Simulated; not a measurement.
# How the conductance of ZrN/CaO/ZrN changes with thickness, part 5 of 7

How fast does the current through ZrN/CaO/ZrN fall with each added layer? Both electrodes are ZrN rock salt(111); the barrier is CaO rock salt(111) (Ca and Ca faces). In the first transport cell, after relaxation, the nearest pair of electrode and barrier is Zr–Ca at 3.64 Å, at a slant, at the lower face and Zr–Ca at 3.64 Å, at a slant, at the upper one. All share a net of side 3.415 Å, which strains the lower electrode by +5.0 % and the barrier by +0.0 %, against typed lattice constants near PBE's. The first steps treat the bulk electrodes alone.

PBE DFT, plane waves, PAW files (the session's first sound run).

So far, transmission at the Fermi level (a spin, zone mean): step 4 (transmission over a wide range of energy) 0.00112; step 5 (conductance, atomic planes in the barrier 5, gap between the electrodes 11.74 Å) 0.00444; step 6 (conductance, 37 atoms) 9.6e-4. Also channels of the lower lead: step 4 1.37; step 6 1.41.

The structure was built from a prototype and need not be the compound's stable phase.

**7. Conductance, atomic planes in the barrier 9, gap between the electrodes 17.34 Å**

Level of this step: PBE DFT, plane waves, PAW files; ballistic transmission by layer matching between semi-infinite leads.

System of this step: ZrN/CaO/ZrN. The cell holds 39 atoms: 16 Zr, 14 N, 5 Ca and 4 O. Cell: a = 3.415 Å, b = 3.415 Å, c = 66.526 Å, α = 90.0°, β = 90.0°, γ = 120.0°. Regions: left electrode, 15 atoms (8 Zr and 7 N); barrier, 9 atoms (5 Ca and 4 O); right electrode, 15 atoms (8 Zr and 7 N). Vacuum lies along c.

Barrier layers are added or taken out in the middle, and the relaxed faces stay.

The input, input.yaml:

```yaml
crystal:
  lattice:
    - [3.415, 0.0, 0.0]
    - [-1.7075, 2.9574767539, 0.0]
    - [0.0, 0.0, 66.5259999506]
  atoms:
    - { symbol: Zr, position: [0.33333333, 0.66666667, 0.1052220185] }
    - { symbol: "N", position: [0.66666667, 0.33333333, 0.1244198152] }
    - { symbol: Zr, position: [0.0, 0.0, 0.1436176118] }
    - { symbol: "N", position: [0.33333333, 0.66666667, 0.1628154085] }
    - { symbol: Zr, position: [0.66666667, 0.33333333, 0.1820132052] }
    - { symbol: "N", position: [0.0, 0.0, 0.2012110018] }
    - { symbol: Zr, position: [0.33333333, 0.66666667, 0.2204087985] }
    - { symbol: "N", position: [0.66666667, 0.33333333, 0.2396065951] }
    - { symbol: Zr, position: [0.0, 0.0, 0.2588043918] }
    - { symbol: "N", position: [0.33333333, 0.66666667, 0.2780021884] }
    - { symbol: Zr, position: [0.66666667, 0.33333333, 0.2971999851] }
    - { symbol: "N", position: [0.0, 0.0, 0.3163977818] }
    - { symbol: Zr, position: [0.33333333, 0.66666667, 0.3355955784] }
    - { symbol: "N", position: [0.66666667, 0.33333333, 0.3547933751] }
    - { symbol: Zr, position: [0.0, 0.0, 0.3696557903] }
    - { symbol: Ca, position: [0.33333333, 0.66666667, 0.4155759417] }
    - { symbol: O, position: [0.66666667, 0.33333333, 0.4368043285] }
    - { symbol: Ca, position: [0.0, 0.0, 0.4579288024] }
    - { symbol: O, position: [0.33333333, 0.66666667, 0.4789676375] }
    - { symbol: Ca, position: [0.66666667, 0.33333333, 0.5000064813] }
    - { symbol: O, position: [0.0, 0.0, 0.5210453164] }
    - { symbol: Ca, position: [0.33333333, 0.66666667, 0.5420841602] }
    - { symbol: O, position: [0.66666667, 0.33333333, 0.5632086729] }
    - { symbol: Ca, position: [0.0, 0.0, 0.5844371225] }
    - { symbol: Zr, position: [0.33333333, 0.66666667, 0.6303440831] }
    - { symbol: "N", position: [0.66666667, 0.33333333, 0.6452066249] }
    - { symbol: Zr, position: [0.0, 0.0, 0.6644044216] }
    - { symbol: "N", position: [0.33333333, 0.66666667, 0.6836022182] }
    - { symbol: Zr, position: [0.66666667, 0.33333333, 0.7028000149] }
    - { symbol: "N", position: [0.0, 0.0, 0.7219978116] }
    - { symbol: Zr, position: [0.33333333, 0.66666667, 0.7411956082] }
    - { symbol: "N", position: [0.66666667, 0.33333333, 0.7603934049] }
    - { symbol: Zr, position: [0.0, 0.0, 0.7795912015] }
    - { symbol: "N", position: [0.33333333, 0.66666667, 0.7987889982] }
    - { symbol: Zr, position: [0.66666667, 0.33333333, 0.8179867948] }
    - { symbol: "N", position: [0.0, 0.0, 0.8371845915] }
    - { symbol: Zr, position: [0.33333333, 0.66666667, 0.8563823882] }
    - { symbol: "N", position: [0.66666667, 0.33333333, 0.8755801848] }
    - { symbol: Zr, position: [0.0, 0.0, 0.8947779815] }
kpoints:
  mp_grid: { grid: [12, 12, 1] }
scf:
  occupations: { method: fermi_dirac, width: 0.1 }
  max_iter: 150
hamiltonian:
  xc: pbe
output:
  transmission:
    kmesh: [30, 30]
    e_range: [-0.26, 0.27]
    de: 0.0375
    leads: [[6, 8], [31, 33]]
```

On the command line:

```sh
$ dft run input.yaml --threads 4 --pin off --max-ram 12288MiB --backend cpu --events-out ev --progress --plain --runs-dir out
```

Numbers of over 12 decimals in the logs are rounded to 6 here.

The log of the run:

```text
[...]
Crystal: 39 atoms, lattice volume = 671.898 Å³
Basis set: ecut = 420 eV, 13135 PW (Γ)
Bands: 207, of which v1, the nominal top of the filled ones, is band 168 counted from 1 (167 counted from 0)
Symmetry: 12 space group operations
[...]
k-points: 19 of 144
[...]
channels       : 1.405556e0 a spin
[...]
slowest decay  : 0.1591 /Å at (0.3333, 0.3333)
[...]
filled         : 16.8 meV under the level at which it is neutral
    channels       : 1.405556e0 a spin
[...]
slowest decay  : 0.1591 /Å at (0.3333, 0.3333)
  junction   : crystal 0 to crystal 1, 17.09 to 49.44 Å
    transmission   : 2.058152e-4 a spin
[...]
resistance     : 8.9188e-1 Ω µm² beyond half of each lead's own
[key lines of the parts left out:]
SCF converged after 12 iterations
Free energy (F): -83728.338280 eV
Fermi energy:    11.170221 eV
```

Elapsed: 5.7 min, on 4 threads of Intel Xeon Platinum 8259CL at 2.50GHz (Skylake/Cascade Lake), shared host; peak memory 4.1 GiB; 20 min of CPU time.

One spin. Transmission, zone mean against energy, zero at the Fermi level:

| energy (eV) | transmission, zone mean |
| --- | --- |
| -0.260 | 5.9e-6 |
| -0.223 | 7.3e-6 |
| -0.185 | 9.8e-6 |
| -0.147 | 1.4e-5 |
| -0.110 | 2.3e-5 |
| -0.072 | 4.0e-5 |
| -0.035 | 8.1e-5 |
| 0.003 | 2.1e-4 |
| 0.040 | 7.1e-4 |
| 0.077 | 0.00508 |
| 0.115 | 0.0487 |
| 0.152 | 0.0201 |
| 0.190 | 0.00164 |
| 0.228 | 2.7e-4 |
| 0.265 | 1.1e-4 |

G = 1.1e12 S/m² (1/G = 0.893 Ω µm²), 0.35 times the step before of this kind, a change inside the error estimates. The largest error estimate is 8013 %, from the leads' potential steps. In the worse lead the potential repeats within 42 meV, which the program flags as too much for a lead, so G carries that doubt.

**8. Conductance on a fine mesh, atomic planes in the barrier 11, gap between the electrodes 20.14 Å**

System of this step: ZrN/CaO/ZrN. The cell holds 41 atoms: 16 Zr, 14 N, 6 Ca and 5 O. Its edges and angles: a = 3.415 Å, b = 3.415 Å, c = 69.325 Å, α = 90.0°, β = 90.0°, γ = 120.0°. Regions: left electrode, 15 atoms (8 Zr and 7 N); barrier, 11 atoms (6 Ca and 5 O); right electrode, 15 atoms (8 Zr and 7 N). Vacuum lies along c.

Barrier layers are added or taken out in the middle, and the relaxed faces stay.

The input, input.yaml:

```yaml
crystal:
  lattice:
    - [3.415, 0.0, 0.0]
    - [-1.7075, 2.9574767539, 0.0]
    - [0.0, 0.0, 69.3252596163]
  atoms:
    - { symbol: Zr, position: [0.33333333, 0.66666667, 0.1009732966] }
    - { symbol: "N", position: [0.66666667, 0.33333333, 0.1193959123] }
    - { symbol: Zr, position: [0.0, 0.0, 0.1378185281] }
    - { symbol: "N", position: [0.33333333, 0.66666667, 0.1562411438] }
    - { symbol: Zr, position: [0.66666667, 0.33333333, 0.1746637596] }
    - { symbol: "N", position: [0.0, 0.0, 0.1930863753] }
    - { symbol: Zr, position: [0.33333333, 0.66666667, 0.2115089911] }
    - { symbol: "N", position: [0.66666667, 0.33333333, 0.2299316068] }
    - { symbol: Zr, position: [0.0, 0.0, 0.2483542225] }
    - { symbol: "N", position: [0.33333333, 0.66666667, 0.2667768383] }
    - { symbol: Zr, position: [0.66666667, 0.33333333, 0.285199454] }
    - { symbol: "N", position: [0.0, 0.0, 0.3036220698] }
    - { symbol: Zr, position: [0.33333333, 0.66666667, 0.3220446855] }
    - { symbol: "N", position: [0.66666667, 0.33333333, 0.3404673013] }
    - { symbol: Zr, position: [0.0, 0.0, 0.3547295924] }
    - { symbol: Ca, position: [0.33333333, 0.66666667, 0.3987955506] }
    - { symbol: O, position: [0.66666667, 0.33333333, 0.419166764] }
    - { symbol: Ca, position: [0.0, 0.0, 0.4394382604] }
    - { symbol: O, position: [0.33333333, 0.66666667, 0.4596275759] }
    - { symbol: Ca, position: [0.66666667, 0.33333333, 0.4798168999] }
    - { symbol: O, position: [0.0, 0.0, 0.5000062154] }
    - { symbol: Ca, position: [0.33333333, 0.66666667, 0.5201955393] }
    - { symbol: O, position: [0.66666667, 0.33333333, 0.5403848549] }
    - { symbol: Ca, position: [0.0, 0.0, 0.5605741788] }
    - { symbol: O, position: [0.33333333, 0.66666667, 0.5808457124] }
    - { symbol: Ca, position: [0.66666667, 0.33333333, 0.6012169861] }
    - { symbol: Zr, position: [0.0, 0.0, 0.6452702861] }
    - { symbol: "N", position: [0.33333333, 0.66666667, 0.6595326987] }
    - { symbol: Zr, position: [0.66666667, 0.33333333, 0.6779553145] }
    - { symbol: "N", position: [0.0, 0.0, 0.6963779302] }
    - { symbol: Zr, position: [0.33333333, 0.66666667, 0.714800546] }
    - { symbol: "N", position: [0.66666667, 0.33333333, 0.7332231617] }
    - { symbol: Zr, position: [0.0, 0.0, 0.7516457775] }
    - { symbol: "N", position: [0.33333333, 0.66666667, 0.7700683932] }
    - { symbol: Zr, position: [0.66666667, 0.33333333, 0.7884910089] }
    - { symbol: "N", position: [0.0, 0.0, 0.8069136247] }
    - { symbol: Zr, position: [0.33333333, 0.66666667, 0.8253362404] }
    - { symbol: "N", position: [0.66666667, 0.33333333, 0.8437588562] }
    - { symbol: Zr, position: [0.0, 0.0, 0.8621814719] }
    - { symbol: "N", position: [0.33333333, 0.66666667, 0.8806040877] }
    - { symbol: Zr, position: [0.66666667, 0.33333333, 0.8990267034] }
kpoints:
  mp_grid: { grid: [12, 12, 1] }
scf:
  occupations: { method: fermi_dirac, width: 0.1 }
  max_iter: 150
hamiltonian:
  xc: pbe
output:
  transmission:
    kmesh: [30, 30]
    e_range: [-0.26, 0.27]
    de: 0.0375
    leads: [[6, 8], [33, 35]]
```

The log of the run:

```text
[...]
Crystal: 41 atoms, lattice volume = 700.170 Å³
Basis set: ecut = 420 eV, 13683 PW (Γ)
Bands: 217, of which v1, the nominal top of the filled ones, is band 176 counted from 1 (175 counted from 0)
Symmetry: 12 space group operations
[...]
k-points: 19 of 144
[...]
channels       : 1.405556e0 a spin
[...]
slowest decay  : 0.1591 /Å at (0.3333, 0.3333)
[...]
filled         : 16.7 meV under the level at which it is neutral
    channels       : 1.405556e0 a spin
[...]
slowest decay  : 0.1591 /Å at (0.3333, 0.3333)
  junction   : crystal 0 to crystal 1, 17.09 to 52.24 Å
    transmission   : 5.138929e-5 a spin
[...]
resistance     : 2.5483e0 Ω µm² beyond half of each lead's own
[key lines of the parts left out:]
SCF converged after 15 iterations
Free energy (F): -86116.061000 eV
Fermi energy:    11.159206 eV
```

Wall time 6.5 min (4 threads); peak memory 4.4 GiB.

One spin. Transmission, zone mean against energy, zero at the Fermi level:

| energy (eV) | transmission, zone mean |
| --- | --- |
| -0.260 | 9.0e-7 |
| -0.223 | 1.2e-6 |
| -0.185 | 1.7e-6 |
| -0.147 | 2.6e-6 |
| -0.110 | 4.5e-6 |
| -0.072 | 8.5e-6 |
| -0.035 | 1.9e-5 |
| 0.003 | 5.1e-5 |
| 0.040 | 2.0e-4 |
| 0.077 | 0.00159 |
| 0.115 | 0.0198 |
| 0.152 | 0.00801 |
| 0.190 | 5.5e-4 |
| 0.228 | 8.7e-5 |
| 0.265 | 3.2e-5 |

G = 3.9e11 S/m² (1/G = 2.55 Ω µm²), 0.35 times the step before of this kind, a change inside the error estimates. The largest error estimate is 3042 %, from the leads' potential steps. In the worse lead the potential repeats within 42 meV, which the program flags as too much for a lead, so G carries that doubt.

**9. Conductance on a fine mesh, atomic planes in the barrier 13, gap between the electrodes 22.94 Å**

System of this step: ZrN/CaO/ZrN. The cell holds 43 atoms: 16 Zr, 14 N, 7 Ca and 6 O. Its edges and angles: a = 3.415 Å, b = 3.415 Å, c = 72.125 Å, α = 90.0°, β = 90.0°, γ = 120.0°. Regions: left electrode, 15 atoms (8 Zr and 7 N); barrier, 13 atoms (7 Ca and 6 O); right electrode, 15 atoms (8 Zr and 7 N). Vacuum lies along c.

Barrier layers are added or taken out in the middle, and the relaxed faces stay.

The input, input.yaml:

```yaml
crystal:
  lattice:
    - [3.415, 0.0, 0.0]
    - [-1.7075, 2.9574767539, 0.0]
    - [0.0, 0.0, 72.124519282]
  atoms:
    - { symbol: Zr, position: [0.33333333, 0.66666667, 0.097054373] }
    - { symbol: "N", position: [0.66666667, 0.33333333, 0.1147619797] }
    - { symbol: Zr, position: [0.0, 0.0, 0.1324695864] }
    - { symbol: "N", position: [0.33333333, 0.66666667, 0.1501771931] }
    - { symbol: Zr, position: [0.66666667, 0.33333333, 0.1678847998] }
    - { symbol: "N", position: [0.0, 0.0, 0.1855924064] }
    - { symbol: Zr, position: [0.33333333, 0.66666667, 0.2033000131] }
    - { symbol: "N", position: [0.66666667, 0.33333333, 0.2210076198] }
    - { symbol: Zr, position: [0.0, 0.0, 0.2387152265] }
    - { symbol: "N", position: [0.33333333, 0.66666667, 0.2564228332] }
    - { symbol: Zr, position: [0.66666667, 0.33333333, 0.2741304398] }
    - { symbol: "N", position: [0.0, 0.0, 0.2918380465] }
    - { symbol: Zr, position: [0.33333333, 0.66666667, 0.3095456532] }
    - { symbol: "N", position: [0.66666667, 0.33333333, 0.3272532599] }
    - { symbol: Zr, position: [0.0, 0.0, 0.3409620103] }
    - { symbol: Ca, position: [0.33333333, 0.66666667, 0.3833177032] }
    - { symbol: O, position: [0.66666667, 0.33333333, 0.4028982796] }
    - { symbol: Ca, position: [0.0, 0.0, 0.4223830091] }
    - { symbol: O, position: [0.33333333, 0.66666667, 0.4417887474] }
    - { symbol: Ca, position: [0.66666667, 0.33333333, 0.4611944937] }
    - { symbol: O, position: [0.0, 0.0, 0.4806002319] }
    - { symbol: Ca, position: [0.33333333, 0.66666667, 0.5000059782] }
    - { symbol: O, position: [0.66666667, 0.33333333, 0.5194117165] }
    - { symbol: Ca, position: [0.0, 0.0, 0.5388174628] }
    - { symbol: O, position: [0.33333333, 0.66666667, 0.558223201] }
    - { symbol: Ca, position: [0.66666667, 0.33333333, 0.5776289473] }
    - { symbol: O, position: [0.0, 0.0, 0.5971137125] }
    - { symbol: Ca, position: [0.33333333, 0.66666667, 0.6166943469] }
    - { symbol: Zr, position: [0.66666667, 0.33333333, 0.659037873] }
    - { symbol: "N", position: [0.0, 0.0, 0.6727467401] }
    - { symbol: Zr, position: [0.33333333, 0.66666667, 0.6904543468] }
    - { symbol: "N", position: [0.66666667, 0.33333333, 0.7081619535] }
    - { symbol: Zr, position: [0.0, 0.0, 0.7258695602] }
    - { symbol: "N", position: [0.33333333, 0.66666667, 0.7435771668] }
    - { symbol: Zr, position: [0.66666667, 0.33333333, 0.7612847735] }
    - { symbol: "N", position: [0.0, 0.0, 0.7789923802] }
    - { symbol: Zr, position: [0.33333333, 0.66666667, 0.7966999869] }
    - { symbol: "N", position: [0.66666667, 0.33333333, 0.8144075936] }
    - { symbol: Zr, position: [0.0, 0.0, 0.8321152002] }
    - { symbol: "N", position: [0.33333333, 0.66666667, 0.8498228069] }
    - { symbol: Zr, position: [0.66666667, 0.33333333, 0.8675304136] }
    - { symbol: "N", position: [0.0, 0.0, 0.8852380203] }
    - { symbol: Zr, position: [0.33333333, 0.66666667, 0.902945627] }
kpoints:
  mp_grid: { grid: [12, 12, 1] }
scf:
  occupations: { method: fermi_dirac, width: 0.1 }
  max_iter: 150
hamiltonian:
  xc: pbe
output:
  transmission:
    kmesh: [30, 30]
    e_range: [-0.26, 0.27]
    de: 0.0375
    leads: [[6, 8], [35, 37]]
```

The log of the run:

```text
[...]
Crystal: 43 atoms, lattice volume = 728.442 Å³
Basis set: ecut = 420 eV, 14221 PW (Γ)
Bands: 227, of which v1, the nominal top of the filled ones, is band 184 counted from 1 (183 counted from 0)
Symmetry: 12 space group operations
[...]
k-points: 19 of 144
[...]
channels       : 1.405556e0 a spin
[...]
slowest decay  : 0.1591 /Å at (0.3333, 0.3333)
[...]
filled         : 16.9 meV under the level at which it is neutral
    channels       : 1.405556e0 a spin
[...]
slowest decay  : 0.1591 /Å at (0.3333, 0.3333)
  junction   : crystal 0 to crystal 1, 17.09 to 54.78 Å
    transmission   : 1.357001e-5 a spin
[...]
resistance     : 7.4923e0 Ω µm² beyond half of each lead's own
[key lines of the parts left out:]
SCF converged after 19 iterations
Free energy (F): -88503.783516 eV
Fermi energy:    11.148245 eV
```

Run time: 8.5 min. Hardware: 4 threads; peak memory 4.7 GiB; 30 min of CPU time.

One spin. The transmission, zone mean by energy, zero at the Fermi level:

| energy (eV) | transmission, zone mean |
| --- | --- |
| -0.260 | 1.5e-7 |
| -0.223 | 2.0e-7 |
| -0.185 | 3.1e-7 |
| -0.147 | 5.1e-7 |
| -0.110 | 9.4e-7 |
| -0.072 | 1.9e-6 |
| -0.035 | 4.6e-6 |
| 0.003 | 1.4e-5 |
| 0.040 | 5.8e-5 |
| 0.077 | 5.1e-4 |
| 0.115 | 0.00728 |
| 0.152 | 0.00299 |
| 0.190 | 1.9e-4 |
| 0.228 | 2.9e-5 |
| 0.265 | 1.0e-5 |

G = 1.3e11 S/m² (1/G = 7.49 Ω µm²), 0.34 times the step before of this kind, a change inside the error estimates. The largest error estimate is 3894 %, from the leads' potential steps. In the worse lead the potential repeats within 42 meV, which the program flags as too much for a lead, so G carries that doubt.

**10. Conductance on a fine mesh, atomic planes in the barrier 15, gap between the electrodes 25.74 Å**

System of this step: ZrN/CaO/ZrN. The cell holds 45 atoms: 16 Zr, 14 N, 8 Ca and 7 O. Cell: a = 3.415 Å, b = 3.415 Å, c = 74.924 Å, α = 90.0°, β = 90.0°, γ = 120.0°. Regions: left electrode, 15 atoms (8 Zr and 7 N); barrier, 15 atoms (8 Ca and 7 O); right electrode, 15 atoms (8 Zr and 7 N). Vacuum lies along c.

Barrier layers are added or taken out in the middle, and the relaxed faces stay.

The input, input.yaml:

```yaml
crystal:
  lattice:
    - [3.415, 0.0, 0.0]
    - [-1.7075, 2.9574767539, 0.0]
    - [0.0, 0.0, 74.9237789477]
  atoms:
    - { symbol: Zr, position: [0.33333333, 0.66666667, 0.0934282827] }
    - { symbol: "N", position: [0.66666667, 0.33333333, 0.1104743078] }
    - { symbol: Zr, position: [0.0, 0.0, 0.127520333] }
    - { symbol: "N", position: [0.33333333, 0.66666667, 0.1445663581] }
    - { symbol: Zr, position: [0.66666667, 0.33333333, 0.1616123832] }
    - { symbol: "N", position: [0.0, 0.0, 0.1786584084] }
    - { symbol: Zr, position: [0.33333333, 0.66666667, 0.1957044335] }
    - { symbol: "N", position: [0.66666667, 0.33333333, 0.2127504587] }
    - { symbol: Zr, position: [0.0, 0.0, 0.2297964838] }
    - { symbol: "N", position: [0.33333333, 0.66666667, 0.2468425089] }
    - { symbol: Zr, position: [0.66666667, 0.33333333, 0.2638885341] }
    - { symbol: "N", position: [0.0, 0.0, 0.2809345592] }
    - { symbol: Zr, position: [0.33333333, 0.66666667, 0.2979805843] }
    - { symbol: "N", position: [0.66666667, 0.33333333, 0.3150266095] }
    - { symbol: Zr, position: [0.0, 0.0, 0.3282231814] }
    - { symbol: Ca, position: [0.33333333, 0.66666667, 0.3689964049] }
    - { symbol: O, position: [0.66666667, 0.33333333, 0.3878454229] }
    - { symbol: Ca, position: [0.0, 0.0, 0.4066021751] }
    - { symbol: O, position: [0.33333333, 0.66666667, 0.4252828872] }
    - { symbol: Ca, position: [0.66666667, 0.33333333, 0.443963607] }
    - { symbol: O, position: [0.0, 0.0, 0.4626443191] }
    - { symbol: Ca, position: [0.33333333, 0.66666667, 0.4813250389] }
    - { symbol: O, position: [0.66666667, 0.33333333, 0.500005751] }
    - { symbol: Ca, position: [0.0, 0.0, 0.5186864708] }
    - { symbol: O, position: [0.33333333, 0.66666667, 0.5373671829] }
    - { symbol: Ca, position: [0.66666667, 0.33333333, 0.5560479027] }
    - { symbol: O, position: [0.0, 0.0, 0.5747286148] }
    - { symbol: Ca, position: [0.33333333, 0.66666667, 0.5934093346] }
    - { symbol: O, position: [0.66666667, 0.33333333, 0.6121661211] }
    - { symbol: Ca, position: [0.0, 0.0, 0.631015195] }
    - { symbol: Zr, position: [0.33333333, 0.66666667, 0.6717767062] }
    - { symbol: "N", position: [0.66666667, 0.33333333, 0.6849733905] }
    - { symbol: Zr, position: [0.0, 0.0, 0.7020194157] }
    - { symbol: "N", position: [0.33333333, 0.66666667, 0.7190654408] }
    - { symbol: Zr, position: [0.66666667, 0.33333333, 0.7361114659] }
    - { symbol: "N", position: [0.0, 0.0, 0.7531574911] }
    - { symbol: Zr, position: [0.33333333, 0.66666667, 0.7702035162] }
    - { symbol: "N", position: [0.66666667, 0.33333333, 0.7872495413] }
    - { symbol: Zr, position: [0.0, 0.0, 0.8042955665] }
    - { symbol: "N", position: [0.33333333, 0.66666667, 0.8213415916] }
    - { symbol: Zr, position: [0.66666667, 0.33333333, 0.8383876168] }
    - { symbol: "N", position: [0.0, 0.0, 0.8554336419] }
    - { symbol: Zr, position: [0.33333333, 0.66666667, 0.872479667] }
    - { symbol: "N", position: [0.66666667, 0.33333333, 0.8895256922] }
    - { symbol: Zr, position: [0.0, 0.0, 0.9065717173] }
kpoints:
  mp_grid: { grid: [12, 12, 1] }
scf:
  occupations: { method: fermi_dirac, width: 0.1 }
  max_iter: 150
hamiltonian:
  xc: pbe
output:
  transmission:
    kmesh: [30, 30]
    e_range: [-0.26, 0.27]
    de: 0.0375
    leads: [[6, 8], [37, 39]]
```

The log of the run:

```text
[...]
Crystal: 45 atoms, lattice volume = 756.714 Å³
Basis set: ecut = 420 eV, 14759 PW (Γ)
Bands: 237, of which v1, the nominal top of the filled ones, is band 192 counted from 1 (191 counted from 0)
Symmetry: 12 space group operations
[...]
k-points: 19 of 144
[...]
channels       : 1.405556e0 a spin
[...]
slowest decay  : 0.1591 /Å at (0.3333, 0.3333)
[...]
filled         : 16.9 meV under the level at which it is neutral
    channels       : 1.405556e0 a spin
[...]
slowest decay  : 0.1591 /Å at (0.3333, 0.3333)
  junction   : crystal 0 to crystal 1, 17.34 to 57.58 Å
    transmission   : 3.694362e-6 a spin
[...]
resistance     : 2.2282e1 Ω µm² beyond half of each lead's own
[key lines of the parts left out:]
SCF converged after 19 iterations
Free energy (F): -90891.506576 eV
Fermi energy:    11.137534 eV
```

Wall time 8.1 min (4 threads); peak memory 5.1 GiB.

G = 4.5e10 S/m² (1/G = 22.3 Ω µm²), 0.34 times the step before of this kind, a change inside the error estimates. The largest error estimate is 8377 %, from the leads' potential steps. In the worse lead the potential repeats within 24 meV, which the program lets pass, though it still puts 8377 % of error on the junction's conductance through them.

(Continued in part 6 of 7.)

[Logs are printed without paths, hosts, clocks, repeated set-up lines and the standing remarks that a program may print on its own settings, such as how far it seeks lower states.]

[Hosts, paths, dates, database ids (printed as entryN), source tags and the programs' standing remarks are cut or masked in the printed files.]
